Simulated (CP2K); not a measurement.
**Inner-shell spectrum of 4-vinylpyridine**

Wanted: line positions and strengths at the N K edge of 4-vinylpyridine.

Method: linear-response TDDFT with core-valence separation, all-electron GAPW, in CP2K 2026.2.

### 1. Set-up

Bond lengths: C1–C2 1.340 Å, C2–C3 1.473 Å, C3–C4 1.396 Å, C4–C5 1.388 Å, C5–N6 1.349 Å, N6–C7 1.348 Å, C3–C8 1.398 Å, C7–C8 1.387 Å, C1–H9 1.086 Å, C1–H10 1.083 Å, C2–H11 1.089 Å, C4–H12 1.083 Å, C5–H13 1.086 Å, C7–H14 1.086 Å. Angles: C1–C2–C3 126.6°, C1–C2–H11 117.6°, C3–C2–H11 115.8°, C2–C1–H9 120.0°, C2–C1–H10 123.6°, H9–C1–H10 116.5°, C2–C3–C4 123.7°, C2–C3–C8 118.5°, C4–C3–C8 117.9°, C3–C4–C5 118.9°, C3–C4–H12 122.3°, C5–C4–H12 118.9°, C4–C5–N6 124.0°, C4–C5–H13 120.8°.

### 2. Relaxing the start structure

The start structure is a rough guess, built from the bonding pattern.

run.inp

```
&GLOBAL
  PROJECT mol
  RUN_TYPE GEO_OPT
  PRINT_LEVEL LOW
  PREFERRED_DIAG_LIBRARY SCALAPACK
&END GLOBAL
&MOTION
  &GEO_OPT
    OPTIMIZER BFGS
    MAX_ITER 60
    MAX_FORCE 6.0E-4
    MAX_DR 6.0E-3
    RMS_DR 3.0E-3
  &END GEO_OPT
&END MOTION
&FORCE_EVAL
  &DFT
    BASIS_SET_FILE_NAME BASIS_MOLOPT_UZH
    POTENTIAL_FILE_NAME POTENTIAL_UZH
    CHARGE 0
    &MGRID
      CUTOFF 320
      REL_CUTOFF 40
    &END MGRID
    &SCF
      EPS_SCF 1.0E-6
      MAX_SCF 60
    &END SCF
    &XC
      &XC_FUNCTIONAL PBE
      &END XC_FUNCTIONAL
    &END XC
  &END DFT
  &SUBSYS
    &CELL
      ABC 14 14 14
      PERIODIC XYZ
    &END CELL
    &TOPOLOGY
      &CENTER_COORDINATES
      &END CENTER_COORDINATES
    &END TOPOLOGY
    &COORD
      C    -2.459200    1.004900    0.054000
      C    -1.694400   -0.068300   -0.187000
      C    -0.228200   -0.146600   -0.065700
      C     0.573900    0.925900    0.329600
      C     1.946800    0.742000    0.410600
      N     2.569700   -0.420500    0.129100
      C     1.781600   -1.445900   -0.250800
      C     0.401900   -1.359500   -0.361300
      H    -3.536600    0.942500   -0.070500
      H    -2.065000    1.961600    0.374900
      H    -2.193100   -0.982400   -0.505700
      H     0.161200    1.896600    0.575100
      H     2.600500    1.554700    0.714600
      H     2.302600   -2.372800   -0.472800
      H    -0.161600   -2.232200   -0.674100
    &END COORD
    &KIND C
      BASIS_SET TZV2P-MOLOPT-PBE-GTH-q4
      POTENTIAL GTH-PBE-q4
    &END KIND
    &KIND N
      BASIS_SET TZV2P-MOLOPT-PBE-GTH-q5
      POTENTIAL GTH-PBE-q5
    &END KIND
    &KIND H
      BASIS_SET TZV2P-MOLOPT-PBE-GTH-q1
      POTENTIAL GTH-PBE-q1
    &END KIND
  &END SUBSYS
&END FORCE_EVAL
```

The run is started by

```console
> OMP_NUM_THREADS=2 cp2k.psmp -i run.inp -o run.out
```

Numbers of over 12 decimals in the logs are rounded to 6 here.

What it wrote:

```text
 [... set-up and first SCF ...]
    19 DIIS/Diag.  0.11E-05    1.6     0.00000092       -53.8859999804 -3.34E-13
  *** SCF run converged in    19 steps ***
  Electronic density on regular grids:        -40.0000000001       -0.0000000001
  Core density on regular grids:               39.9999999970       -0.0000000030
  Total charge density on r-space grids:       -0.0000000031
  Total charge density g-space grids:          -0.0000000031
  Overlap energy of the core charge distribution:               4.43802e-06
[...]
Total charge density on r-space grids:       -0.0000000030
  Total charge density g-space grids:          -0.0000000030
  Overlap energy of the core charge distribution:               3.8609e-06
  Self energy of the core charge distribution:               -128.013650
  Core Hamiltonian energy:                                     39.827756
  Hartree energy:                                              51.444989
  Exchange-correlation energy:                                -17.145893
  Total energy:                                               -53.886795
 ENERGY| Total FORCE_EVAL ( QS ) energy [hartree]            -53.886795
```

Run time: 2.6 min. Hardware: 2 threads of Arm Neoverse V2, shared host; peak memory 1.5 GiB.

The optimisation converged. Bond lengths (Å): C1–C2 1.343, C2–C3 1.468, C3–C4 1.407, C3–C8 1.405, C4–C5 1.393, C5–N6 1.348, N6–C7 1.344, C7–C8 1.397, C–H 1.089 to 1.094.

### 3. N K edge, PBEh(45%), aug-cc-pVDZ

One atom of each bonding pattern is excited: N6 (bonded to 2 C).

run.inp

```
&GLOBAL
  PROJECT mol
  RUN_TYPE ENERGY
  PRINT_LEVEL LOW
  PREFERRED_DIAG_LIBRARY SCALAPACK
&END GLOBAL
&FORCE_EVAL
  &DFT
    BASIS_SET_FILE_NAME EMSL_BASIS_SETS
    POTENTIAL_FILE_NAME POTENTIAL
    AUTO_BASIS RI_XAS MEDIUM
    CHARGE 0
    &MGRID
      CUTOFF 300
      REL_CUTOFF 50
      NGRIDS 5
    &END MGRID
    &QS
      METHOD GAPW
    &END QS
    &POISSON
      PERIODIC NONE
      PSOLVER WAVELET
    &END POISSON
    &SCF
      SCF_GUESS ATOMIC
      EPS_SCF 1.0E-07
      MAX_SCF 60
    &END SCF
    &XC
      &XC_FUNCTIONAL
        &HYB_GGA_XC_PBEH
          _BETA 0.45
        &END HYB_GGA_XC_PBEH
      &END XC_FUNCTIONAL
      &HF
        FRACTION 0.45
        &MEMORY
          MAX_MEMORY 4800
        &END MEMORY
      &END HF
    &END XC
    &XAS_TDP
      &DONOR_STATES
        DEFINE_EXCITED BY_INDEX
        ATOM_LIST 6
        STATE_TYPES 1s
        N_SEARCH 8
        LOCALIZE
      &END DONOR_STATES
      TAMM_DANCOFF T
      N_EXCITED 30
      GRID N 150 200
      &KERNEL
        RI_REGION 3
        &XC_FUNCTIONAL
          &HYB_GGA_XC_PBEH
            _BETA 0.45
          &END HYB_GGA_XC_PBEH
        &END XC_FUNCTIONAL
        &EXACT_EXCHANGE
          FRACTION 0.45
        &END EXACT_EXCHANGE
      &END KERNEL
    &END XAS_TDP
    &LOCALIZE
    &END LOCALIZE
  &END DFT
  &SUBSYS
    &CELL
      ABC 15 15 15
      PERIODIC NONE
    &END CELL
    &TOPOLOGY
      &CENTER_COORDINATES
      &END CENTER_COORDINATES
    &END TOPOLOGY
    &COORD
      C    -2.474891    1.006839    0.054810
      C    -1.704042   -0.066265   -0.185568
      C    -0.243115   -0.148868   -0.066469
      C     0.578300    0.922429    0.330202
      C     1.957446    0.738490    0.405520
      N     2.586794   -0.419139    0.119614
      C     1.799113   -1.443055   -0.252493
      C     0.409157   -1.358895   -0.358381
      H    -3.555844    0.953384   -0.066905
      H    -2.065314    1.964394    0.377565
      H    -2.188387   -0.993236   -0.505971
      H     0.154783    1.894864    0.578746
      H     2.602941    1.564094    0.715577
      H     2.309892   -2.383335   -0.476821
      H    -0.166832   -2.231701   -0.669425
    &END COORD
    &KIND C
      BASIS_SET aug-cc-pVDZ
      POTENTIAL ALL
    &END KIND
    &KIND N
      BASIS_SET aug-cc-pVDZ
      POTENTIAL ALL
    &END KIND
    &KIND H
      BASIS_SET aug-cc-pVDZ
      POTENTIAL ALL
    &END KIND
  &END SUBSYS
&END FORCE_EVAL
```

What it wrote:

```text
[banner, memory and clock lines left out]
 [... set-up lines ...]
 [... banner ...]
 TOTAL NUMBERS AND MAXIMUM NUMBERS
  Total number of            - Atomic kinds:                                   3
                             - Atoms:                                         15
                             - Shell sets:                                    99
                             - Shells:                                       107
                             - Primitive Cartesian functions:                185
                             - Cartesian basis functions:                    263
                             - Spherical basis functions:                    247
  Maximum angular momentum of the orbital basis functions:                     2
 SCF PARAMETERS         Density guess:                                    ATOMIC
                        max_scf:                                              60
                        max_scf_history:                                       0
                        max_diis:                                              4
                        eps_scf:                                        1.00E-07
                        eps_scf_history:                                0.00E+00
                        eps_diis:                                       1.00E-01
                        eps_eigval:                                     1.00E-05
                        level_shift [a.u.]:                             0.000000
                        Mixing method:                           DIRECT_P_MIXING
                        No outer SCF
 Extrapolation method: initial_guess
 Number of electrons:                                                         56
 Number of occupied orbitals:                                                 28
 Number of molecular orbitals:                                                28
 Number of orbital functions:                                                247
 Number of independent orbital functions:                                    247
 SCF WAVEFUNCTION OPTIMIZATION
  Step     Update method      Time    Convergence         Total energy    Change
     1 P_Mix/Diag. 0.40E+00   28.1     4.13336624      -327.8361520349 -3.28E+02
     2 P_Mix/Diag. 0.40E+00    5.3     1.59702414      -326.5443142315  1.29E+00
     3 P_Mix/Diag. 0.40E+00    5.4     0.90160651      -325.9567735346  5.88E-01
     4 P_Mix/Diag. 0.40E+00    5.3     0.53769708      -325.6759043013  2.81E-01
     5 P_Mix/Diag. 0.40E+00    5.2     0.31697174      -325.5340583318  1.42E-01
     6 P_Mix/Diag. 0.40E+00    5.2     0.18431350      -325.4588534982  7.52E-02
     7 P_Mix/Diag. 0.40E+00    5.2     0.10559889      -325.4174161532  4.14E-02
     8 P_Mix/Diag. 0.40E+00    5.2     0.08754512      -325.3939317010  2.35E-02
     9 DIIS/Diag.  0.11E-02    5.2     0.10106638      -325.3803592628  1.36E-02
    10 P_Mix/Diag. 0.40E+00    5.2     0.00066275      -325.3607976092  1.96E-02
    11 DIIS/Diag.  0.11E-04    5.3     0.00045398      -325.3607976223 -1.32E-08
    12 DIIS/Diag.  0.13E-04    5.2     0.00002931      -325.3607976487 -2.64E-08
    13 DIIS/Diag.  0.13E-04    5.2     0.00010408      -325.3607976489 -1.70E-10
    14 DIIS/Diag.  0.46E-05    5.2     0.00004580      -325.3607976496 -7.39E-10
    15 DIIS/Diag.  0.93E-05    5.3     0.00004327      -325.3607976492  3.59E-10
    16 DIIS/Diag.  0.25E-06    5.3     0.00000117      -325.3607976496 -3.84E-10
    17 DIIS/Diag.  0.99E-07    5.2     0.00000031      -325.3607976496 -6.82E-13
    18 DIIS/Diag.  0.87E-07    5.2     0.00000013      -325.3607976496  2.84E-13
    19 DIIS/Diag.  0.29E-07    5.3     0.00000005      -325.3607976496 -2.84E-13
  *** SCF run converged in    19 steps ***
  Electronic density on regular grids:        -41.0767988297       14.9232011703
  Core density on regular grids:               56.0000000000       -0.0000000000
  Hard and soft densities (Lebedev):         -353.1061645328     -338.1829628242
  Total Rho_soft + Rho1_hard - Rho1_soft      -56.0000005383
  Total charge density (r-space):              -0.0000005383
  Total Rho_soft + Rho0_soft (g-space):        -0.0000006205
  Overlap energy of the core charge distribution:               1.50665e-05
  Self energy of the core charge distribution:               -261.462121
  Core Hamiltonian energy:                                    -55.556383
  Hartree energy:                                             103.925980
  Exchange-correlation energy:                                -10.534169
  Hartree-Fock Exchange energy:                               -20.389149
  GAPW| Exc from hard and soft atomic rho1:                   -16.150242
  GAPW| local Eh = 1 center integrals:                        -65.194729
  Total energy:                                              -325.360798
  !===========================================================================!
  !                              XAS TDP                                      !
  !    Starting TDDFPT driven X-rays absorption spectroscopy calculations     !
  !===========================================================================!
  # Create and initialize the XAS_TDP environment
 LOCALIZE| The spread relative to a set of orbitals is computed
 LOCALIZE| Orbitals to be localized: Those with index between          1 and        8
 LOCALIZE| Spread defined by the Berry phase operator
 LOCALIZE| Optimal unitary transformation generated by Jacobi algorithm
  XAS_TDP| Reference calculation: Restricted Closed-Shell Kohn-Sham
  XAS_TDP| Tamm-Dancoff Approximation (TDA): On
  XAS_TDP| Transition Dipole Representation: VELOCITY
  XAS_TDP| EPS_PGF_XAS: 1.0E-05 (= EPS_PGF_ORB)
  XAS_TDP| EPS_FILTER: 1.0E-10
  XAS_TDP| Radial Grid(s) Info: Kind,  na,  nr
                                   N, 150, 200
  XAS_TDP| RI Region's Radius:  3.00 Ang
  XAS_TDP| XC Kernel Functional(s) used for the kernel:
 [... set-up lines ...]
  XAS_TDP| Exact Exchange Kernel: Yes
  EXACT_EXCHANGE| Scale: 0.450
  EXACT_EXCHANGE| Potential : Coulomb
  EXACT_EXCHANGE| EPS_SCREENING: 1.0E-08
  XAS_TDP| Overlap matrix occupation:  1.00
  # Localizing core orbitals for better identification
    Spread Functional     sum_in -w_i ln(|z_in|^2)    sum_in w_i(1-|z_in|^2)
                          sum_in w_i(1-|z_in|^2)/n
    Initial Spread (Berry) :                 5.5396613413        5.3990722471
                                             0.6748840309
    Localization by iterative Jacobi rotation
    Localization  for spin   1 converged in      3 iterations
    Spread Functional     sum_in -w_i ln(|z_in|^2)    sum_in w_i(1-|z_in|^2)
                          sum_in w_i(1-|z_in|^2)/n
    Total Spread (Berry) :                   0.7600477586        0.7594513077
                                             0.0949314135
  # Diagonalize localized MOs wrt the KS matrix in the subspace of each excited
    atom for better donor state identification.
  # Assign the relevant subset of the    8  lowest energy MOs to excited atoms
                    Associated    Associated        Distance to   MO spread (Ang^2)
  Spin  MO index    atom index     atom kind    MO center (Ang)   -w_i ln(|z_ij|^2)
     1         1             6             N          1.823E-04           1.985E-02
  # Integrating the xc kernel on the atomic grids ...
      Excited atom, natoms in RI_REGION:
                 6                    8
  # Computing the RI 3-center Coulomb integrals ...
  # Computing the RI 3-center Exchange integrals for batch    1(/   1) of 1 atoms of kind: N
  # Start of calculations for donor state of type 1s for atom   6 of kind N
    The following localized MO(s) have been associated with the donor state(s)
    based on the overlap with the components of a minimal STO basis:
                                             Spin   MO index     overlap(sum)
                                                1          1          0.99102
    The next best overlap for spin 1 is 0.00000 for MO with index    1
    Mulliken population analysis retricted to the associated MO(s) yields:
                                                  Spin  MO index     charge
                                                     1         1      0.991
    Calculations done:
    First singlet XAS excitation energy (eV):                394.663223
  !===========================================================================!
  !     End of TDDFPT driven X-rays absorption spectroscopy calculations      !
  !===========================================================================!
 ENERGY| Total FORCE_EVAL ( QS ) energy [hartree]           -325.360798
```

Elapsed: 2.2 min, on 2 threads; peak memory 3.5 GiB.

247 basis functions. The leading line of an atom is its first one with 35 % of the strongest within 2.5 eV of its lowest line over the strength cut. The first lines with a strength over 0.0015, states within 0.01 eV together:

```tsv
atom	energy (eV)	states	strength, one atom
N6 (bonded to 2 C)	394.66	1	0.0493
	399.62	1	0.0058
	401.26	1	0.0016
	402.02	1	0.0044
	402.19	1	0.0046
	402.26	2	0.0040
	402.33	1	0.0029
```

On this uncorrected scale the thresholds (GW2X ionisation energy less its shift, from the run below) lie at N6 400.6 eV; lines above them are discretised continuum.

Broadened with Gaussians of full width 0.5 eV, alike atoms added (oscillator strength per eV; rows of zeros left out):

```tsv
E (eV)	sum
394.00	0.001
394.25	0.014
394.50	0.069
394.75	0.085
395.00	0.026
395.25	0.002
399.25	0.003
399.50	0.010
399.75	0.011
400.00	0.004
400.25	0.002
400.50	0.002
400.75	0.001
401.00	0.002
401.25	0.003
401.50	0.003
401.75	0.006
402.00	0.020
402.25	0.027
402.50	0.014
402.75	0.008
403.00	0.015
403.25	0.014
403.50	0.009
```

### 4. GW2X correction, N K edge

Changed: GW2X switched on. The orbitals of the earlier run with this functional and basis are copied in, so most of the SCF is skipped.

run.inp: that of step 3 with these lines changed.

```diff
@@ -25,3 +25,3 @@
     &SCF
-      SCF_GUESS ATOMIC
+      SCF_GUESS RESTART
       EPS_SCF 1.0E-07
@@ -64,2 +64,4 @@
       &END KERNEL
+      &GW2X
+      &END GW2X
     &END XAS_TDP
```

What it wrote:

```text
 [... SCF ...]
 Total energy:                                              -325.360798
 [...]
  # Start of calculations for donor state of type 1s for atom   6 of kind N
    The following localized MO(s) have been associated with the donor state(s)
    based on the overlap with the components of a minimal STO basis:
                                             Spin   MO index     overlap(sum)
                                                1          1          0.99102
    The next best overlap for spin 1 is 0.00000 for MO with index    1
    Mulliken population analysis retricted to the associated MO(s) yields:
                                                  Spin  MO index     charge
                                                     1         1      0.991
    - GW2X correction for donor MO with spin  1 and MO index    1:
                             iteration                convergence (eV)
                                     1                       13.627574
                                     2                        4.300628
                                     3                        0.133925
                                     4                        0.000103
      Final GW2X shift for this donor MO (eV):   4.725459
    Calculations done:
    First singlet XAS excitation energy (eV):                399.388683
    Ionization potentials for XPS (GW2X):                    405.287396
  !===========================================================================!
  !     End of TDDFPT driven X-rays absorption spectroscopy calculations      !
  !===========================================================================!
 ENERGY| Total FORCE_EVAL ( QS ) energy [hartree]           -323.596458
```

It took 39 s on 2 threads; peak memory 3.6 GiB.

The closing ENERGY line (-323.596 Ha) differs from the SCF total energy (-325.361 Ha); it is printed after the GW2X step and isn't used here.

Against PBEh(45%) in aug-cc-pVDZ, the leading line moves by +4.73 eV, to 399.39 eV.

```tsv
atom	GW2X shift (eV)	core ionisation energy (eV)	leading line (eV)	term value (eV)
N6	4.73	405.29	399.39	5.90
```

### 5. Another functional, N K edge

Changed: functional from PBEh(45%) to PBEh(60%).

run.inp: that of step 3 with these lines changed.

```diff
@@ -32,3 +32,3 @@
         &HYB_GGA_XC_PBEH
-          _BETA 0.45
+          _BETA 0.60
         &END HYB_GGA_XC_PBEH
@@ -36,3 +36,3 @@
       &HF
-        FRACTION 0.45
+        FRACTION 0.6
         &MEMORY
@@ -57,3 +57,3 @@
           &HYB_GGA_XC_PBEH
-            _BETA 0.45
+            _BETA 0.60
           &END HYB_GGA_XC_PBEH
@@ -61,3 +61,3 @@
         &EXACT_EXCHANGE
-          FRACTION 0.45
+          FRACTION 0.6
         &END EXACT_EXCHANGE
```

What it wrote:

```text
 [... SCF ...]
 Total energy:                                              -325.385428
 [...]
  # Start of calculations for donor state of type 1s for atom   6 of kind N
    The following localized MO(s) have been associated with the donor state(s)
    based on the overlap with the components of a minimal STO basis:
                                             Spin   MO index     overlap(sum)
                                                1          1          0.99254
    The next best overlap for spin 1 is 0.00000 for MO with index    1
    Mulliken population analysis retricted to the associated MO(s) yields:
                                                  Spin  MO index     charge
                                                     1         1      0.992
    Calculations done:
    First singlet XAS excitation energy (eV):                399.494469
  !===========================================================================!
  !     End of TDDFPT driven X-rays absorption spectroscopy calculations      !
  !===========================================================================!
 ENERGY| Total FORCE_EVAL ( QS ) energy [hartree]           -325.385428
```

Elapsed: 2.3 min, on 2 threads; peak memory 3.5 GiB; 4.2 min of CPU time.

Against PBEh(45%) in aug-cc-pVDZ, the leading line moves by +4.83 eV, to 399.49 eV; the strength of N6's goes from 0.0493 to 0.0582. The next line of N6 over the strength cut lies 6.53 eV higher, against 4.96.

[end of part 1 of 2]

[Banner, clock and machine lines of the logs are left out without a mark of their own.]

[Logs are printed without paths, hosts, clocks, repeated set-up lines and the standing remarks that a program may print on its own settings, such as how far it seeks lower states.]

[Hosts, paths, dates, database ids (printed as entryN), source tags and the programs' standing remarks are cut or masked in the printed files.]
